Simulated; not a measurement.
# Se_N in GaN (F-43m), charge −1, part 2 of 2

One charge state (−1) of a substitutional impurity in GaN (F-43m), run in a cell of 54 host atoms with 1 N taken out and 1 Se put in.

Plane-wave PAW DFT, r2SCAN; relaxation and single points of a defect supercell at fixed charge in a uniform background.

So far: Set-up; Relaxing the atoms, r2SCAN.

### 3. Levels and charges at this geometry

Level of this step: plane-wave PAW DFT, r2SCAN; single point of a charged defect supercell on the structure relaxed with r2SCAN; PAW set soft_1.

This run also reports how far each state near the gap is spread, and the spin density at the nuclei.

Input file qm1_M2.point/input.yaml:

```yaml
crystal:
  checkpoint: "../qm1_M2.relax.run"
  host: checkpoint
total_charge: -1
basis:
  ecutwfc: 500
  xc_grid: 2
hamiltonian:
  xc: r2scan
  pseudopotentials: { kind: paw, paw: { folder: soft_1 } }
kpoints:
  mp_grid: { grid: [2, 2, 2], shift: [0.5, 0.5, 0.5] }
magnetization:
  spin_polarized: true
  initial_magnetization: 2
  spin_locking: { lock_magnetization: hard }
scf:
  occupations: { method: fixed }
  max_iter: 60
output:
  forces: true
  eigenvalues: true
  charged_corrections:
    epsilon: 6.0
    static_epsilon: 10.56
    defect_position: [0.416667, 0.416667, 0.416667]
  eigenstates: { localisation: true }
  populations: true
  efg: {}
checkpoint:
  read: "../qm1_M2.relax.run"
  write: "../qm1_M2.point.run"
  compress: false
  write_wavefunctions: false
  write_every: 100000
```

Started as:

```bash
$ dft run input.yaml --threads 8 --pin off --max-ram 15073MiB --backend cpu --events-out ev --progress --plain --runs-dir out
```

Numbers of over 12 decimals in the logs are rounded to 6 here.

The log of the run:

```text
[...]
crystal.checkpoint: the structure is that of <dir>, a `relax` run, at its step 11: its result, under r2scan at a charge of -1 e; 54 atoms read, 0 with a starting moment; crystal.structure_sha256 for this input is
[...]
Crystal: 54 atoms, lattice volume = 614.353 Å³
Basis set: ecut = 500 eV, 15593 PW (Γ), exchange–correlation on 144×144×144 points (8 copies of the dense FFT grid, shifted against one another)
Bands: 304, of which v1, the nominal top of the filled ones, is band 249 counted from 1 (248 counted from 0)
Symmetry: 1 space group operations
[...]
k-points: 4 of 8 (time reversal used)
[...]
Stability of the state it starts from, as read at its close in the collinear treatment: not read, because the mixer in use, unlike msr1, does not test its closes by its own steps (another_mixer); its run was given moments
Starting moments: Σ|m| = 2 μB on 54 of 54 sites; this step starts from the density that it was given
[...]
SCF iter   1: F=—  HF=-117837.573852 eV  |F-HF|=—  |Δ(HF+E_count)|=         —  Δρ=5.85e-7 (↑5.82e-7 ↓5.85e-7)  dr2=8.66e-9  dr2_τ=2.68e-11  dr2_m=3.34e-12  M=2.000 μB ∫|m|=2.088 μB  β_m=1.20  ethr=5.50e-12  ⟨swp⟩=3.0  Hψ=5992  notcnv=0
[...]
SCF iter   2: F=-117837.573852 eV  HF=-117837.573852 eV  |F-HF|=7.63e-9  |Δ(HF+E_count)|=   8.09e-9  Δρ=4.67e-7 (↑4.66e-7 ↓4.67e-7)  dr2=5.29e-9  dr2_τ=1.58e-11  dr2_m=4.38e-13  M=2.000 μB ∫|m|=2.088 μB  ethr=1.74e-12  ⟨swp⟩=2.0  Hψ=4456  notcnv=0
SCF 1 converged in 2 iterations: F = -117837.573852 eV  dr2 = 5.29e-9
[...]
this state was not tested for a lower state beside it, because the mixer in use, unlike msr1, does not test its closes by its own steps (another_mixer; see scf.mixing.algorithm and scf.lower_state_search)
SCF converged after 2 iterations
Magnetization: 2.0000 μB (250.0000 up, 248.0000 down)
Absolute magnetization: 2.0775 μB (∫|ρ↑−ρ↓|, with the PAW one-centre terms)
[...]
Per-site moments (μB) at R_I (Å): [(0.00331948, 0.803558), (0.027394, 0.803510), (0.00473312, 0.790987), [... 51 left out ...]
Free energy (F): -117837.573852 eV
[...]
Internal energy: -117837.573852 eV  (E = F + TS)
E sigma→0 (E₀):  -117837.573852 eV
Fermi energy:    13.104304 (↑ 13.593355, ↓ 9.782078) eV
[...]
--- Forces (eV/Å), atoms counted from 1 ---
  atom   1  Ga    -0.00016911    -0.00119572    -0.00337812
  atom   2  N     -0.00001051     0.00013097    -0.00241433
  [... 9 atoms left out ...]
  atom  12  N      0.00077852    -0.00555089    -0.00010357
  [... 3 atoms left out ...]
  atom  16  N      0.00191829    -0.00243055     0.00413302
  [... 10 atoms left out ...]
  atom  27  Ga     0.00483384     0.00513916     0.00952918
  atom  28  Se    -0.00928998     0.00563626     0.00031155
  atom  29  Ga     0.00102842     0.00197631     0.00201453
  [... 2 atoms left out ...]
  atom  32  N      0.00381195     0.00052657    -0.00025205
  atom  33  Ga    -0.00407112     0.00182034     0.00137077
  [... 6 atoms left out ...]
  atom  40  N      0.00182747    -0.00274296     0.00008900
  [... 3 atoms left out ...]
  atom  44  N      0.00246773     0.00088088    -0.00302910
  atom  45  Ga    -0.00082793    -0.00211721     0.00102274
  [... 9 atoms left out ...]
  max |Σ_I F_I| component: 4.38e-3 eV/Å
--- PAW observables at the nuclei: V_zz in 10²¹ V/m², potentials from the cell's mean, atoms counted from 1 ---
  [... 22 lines on atoms farther from the defect left out ...]
  atom  12  N  V_zz =    -1.423200   η = 0.8372   by run symmetry: allowed
            electrostatic potential = -518.333838 V   contact ρ = 1412.634466 e/Å³   contact ρ_s (e/Å³): all electrons +0.645059, valence +0.637497
  [... 6 lines on atoms farther from the defect left out ...]
  atom  16  N  V_zz =    -1.431223   η = 0.8398   by run symmetry: allowed
[...]
atom  27  Ga V_zz =    +4.285292   η = 0.0041   by run symmetry: allowed
[...]
atom  28  Se V_zz =    -2.140839   η = 0.0127   by run symmetry: allowed
[...]
atom  29  Ga V_zz =    +9.034786   η = 0.1013   by run symmetry: allowed
[...]
atom  32  N  V_zz =    -1.429379   η = 0.8422   by run symmetry: allowed
[...]
atom  33  Ga V_zz =    +9.053018   η = 0.1037   by run symmetry: allowed
[...]
atom  40  N  V_zz =    -1.421009   η = 0.8414   by run symmetry: allowed
[...]
atom  44  N  V_zz =    -1.421270   η = 0.8414   by run symmetry: allowed
[...]
atom  45  Ga V_zz =    +9.036149   η = 0.1031   by run symmetry: allowed
[...]
--- Charged-cell corrections in eV (Makov–Payne, q = -1.000 e, ε = 6.000 of the electrons, 10.560 with the ions) ---
[...]
E_corr1          = +0.407697  (monopole, q²α_M/2εL)
  F Makov-Payne    = n/a  (the rows are of the electrons' constant alone; dft place-levels tells what screens the charge)
[...]
--- Band table (eV; the first three rows and the last of 8) ---
[...]
[... further k-points left out ...]
--- Löwdin populations: 54 sites ---
  site symbol       q [e]    m [muB]
     0     Ga     12.1925     0.0213
     1      N      5.8246     0.0398
  [... 9 atoms left out ...]
    11      N      5.8221     0.0234
  [... 3 atoms left out ...]
    15      N      5.8220     0.0236
  [... 10 atoms left out ...]
    26     Ga     12.4144     0.2291
    27     Se     15.9966     0.0006
    28     Ga     12.3134     0.0338
  [... 2 atoms left out ...]
    31      N      5.8220     0.0235
    32     Ga     12.3137     0.0343
  [... 6 atoms left out ...]
    39      N      5.8220     0.0234
  [... 3 atoms left out ...]
    43      N      5.8220     0.0234
    44     Ga     12.3136     0.0339
  [... 9 atoms left out ...]
  spilling = 0.001832 (of n_electrons = 498.000000)
```

Run time: 64 s. Hardware: 8 threads of Intel Xeon Platinum 8259CL at 2.50GHz (Skylake/Cascade Lake), shared host; peak memory 7.9 GiB; 7.5 min of CPU time.

States next to the filling edge at the first k-point, on the run's own zero (eigenstates.tsv). The participation number counts the atoms that a state is spread over, of 54; bands count from 0.

| spin | band | energy (eV) | occupation | participation | largest share on | share |
| --- | --- | --- | --- | --- | --- | --- |
| down | 242 | 9.112 | 1.00 | 29.4 | N22 | 0.08 |
| down | 243 | 9.221 | 1.00 | 11.8 | Se28 | 0.21 |
| down | 244 | 9.323 | 1.00 | 30.6 | Se28 | 0.08 |
| down | 245 | 9.323 | 1.00 | 30.5 | Se28 | 0.08 |
| down | 246 | 9.782 | 1.00 | 31.3 | Se28 | 0.07 |
| down | 247 | 9.782 | 1.00 | 31.2 | Se28 | 0.07 |
| down | 248 | 12.615 | 0.00 | 52.3 | Ga27 | 0.03 |
| down | 249 | 13.860 | 0.00 | 24.6 | Ga27 | 0.14 |
| down | 250 | 14.290 | 0.00 | 40.3 | Ga33 | 0.07 |
| down | 251 | 14.292 | 0.00 | 40.8 | Ga29 | 0.06 |
| down | 252 | 14.324 | 0.00 | 50.2 | Ga1 | 0.03 |
| up | 244 | 9.274 | 1.00 | 29.9 | Se28 | 0.08 |
| up | 245 | 9.274 | 1.00 | 29.8 | Se28 | 0.08 |
| up | 246 | 9.729 | 1.00 | 30.6 | Se28 | 0.07 |
| up | 247 | 9.729 | 1.00 | 30.6 | Se28 | 0.07 |
| up | 248 | 12.220 | 1.00 | 29.2 | Ga27 | 0.11 |
| up | 249 | 13.061 | 1.00 | 31.3 | Ga27 | 0.11 |
| up | 250 | 14.138 | 0.00 | 33.1 | Ga33 | 0.10 |
| up | 251 | 14.142 | 0.00 | 36.9 | Ga45 | 0.07 |
| up | 252 | 14.144 | 0.00 | 46.2 | Ga29 | 0.06 |
| up | 253 | 14.559 | 0.00 | 41.4 | Ga47 | 0.05 |
| up | 254 | 14.764 | 0.00 | 45.0 | Ga33 | 0.06 |

Under r2SCAN at the first k-point of a 2×2×2 shifted mesh, the highest filled state is spin up, spread over 31 of 54 atoms, and the lowest empty one, 0.45 eV below it, is spin down, spread over 52 of 54 atoms.

Valence electrons by atom (Löwdin), nearest atoms first, with the excess over far atoms of the same element, which can also hold differences between inequivalent host sites (the log counts sites from 0):

| atom | distance from the centre (Å) | electrons | excess |
| --- | --- | --- | --- |
| Se28 | 0.11 | 15.997 | - |
| Ga33 | 2.26 | 12.314 | 0.115 |
| Ga45 | 2.27 | 12.314 | 0.115 |
| Ga29 | 2.27 | 12.313 | 0.115 |
| Ga27 | 2.49 | 12.414 | 0.216 |
| N32 | 3.22 | 5.822 | 0.003 |
| N44 | 3.22 | 5.822 | 0.003 |
| N16 | 3.22 | 5.822 | 0.003 |

The largest moments in the atoms' spheres: N22 0.07, N10 0.07, N26 0.07, N4 0.05, N20 0.05, N8 0.05 μB.

Isotropic hyperfine couplings from the contact spin densities (Fermi contact term with core polarisation, no dipolar part), the largest:

| atom | isotope | distance from the centre (Å) | contact spin density (e/Å³) | A (MHz) |
| --- | --- | --- | --- | --- |
| Ga27 | 69Ga | 2.49 | 5.68 | 452.6 |
| Ga35 | 69Ga | 3.74 | 0.989 | 78.8 |
| Ga51 | 69Ga | 3.74 | 0.988 | 78.8 |
| Ga47 | 69Ga | 3.75 | 0.985 | 78.5 |
| Ga17 | 69Ga | 3.74 | 0.955 | 76.1 |
| Ga49 | 69Ga | 3.73 | 0.954 | 76.1 |
| Ga41 | 69Ga | 3.74 | 0.952 | 75.9 |
| Ga33 | 69Ga | 2.26 | 0.756 | 60.2 |
| Ga1 | 69Ga | 5.84 | 0.747 | 59.5 |
| Ga15 | 69Ga | 3.74 | 0.745 | 59.4 |

### 4. Outcome

```json
{
  "charge": "−1",
  "total moment": "2.00 μB, locked in the input",
  "energy over the lowest state of this charge, uncorrected": "0.26 eV",
  "energy gained in the first finished relaxation of this state as set up": "8.61 eV, from the randomly displaced start",
  "largest displacement from the ideal sites": "0.55 Å",
  "neighbours of Se28": "Ga 2.30, Ga 2.30, Ga 2.30, Ga 2.38, N 3.15, N 3.15, N 3.15 Å",
  "move of Se28 off its site": "0.11 Å",
  "highest filled state at the first k-point": "spin up, spread over 31 of 54 atoms",
  "lowest empty state at the first k-point": "0.45 eV below it, spin down, spread over 52 of 54 atoms"
}
```

At charge −1 the cell relaxes by 8.61 eV from its start (a figure that depends in part on that start) in its first finished relaxation; after the last one (r2SCAN) atoms stand up to 0.55 Å from the ideal sites; at the first k-point the highest filled state is spread over 31 of 54 atoms and the lowest empty one lies 0.45 eV below it. Another run of this charge, with another spin or start, lies 0.26 eV lower under r2SCAN at a 2×2×2 shifted mesh, so this is not the ground state. The energy fell by 8.614 eV from the randomly displaced start; against the sites as typed, Ga27 ends farthest off, by 0.55 Å, once the mean shift is taken out. Under r2SCAN the spin or a carrier reads as spread out; as far as it is, those hyperfine couplings shrink as the cell grows and aren't those of a centre alone. What this leaves open: r2SCAN makes the gap too small and tends to spread out bound carriers.

[Logs are printed without paths, hosts, clocks, repeated set-up lines and the standing remarks that a program may print on its own settings, such as how far it seeks lower states.]

[Hosts, paths, dates, database ids (printed as entryN), source tags and the programs' standing remarks are cut or masked in the printed files.]

[A defect's name tells the site on which it was built; relaxed atoms can leave that site.]

[For some hosts the program warned that the k-mesh of the response run may be too coarse for force constants and the static dielectric constant; such warnings are not shown here.]
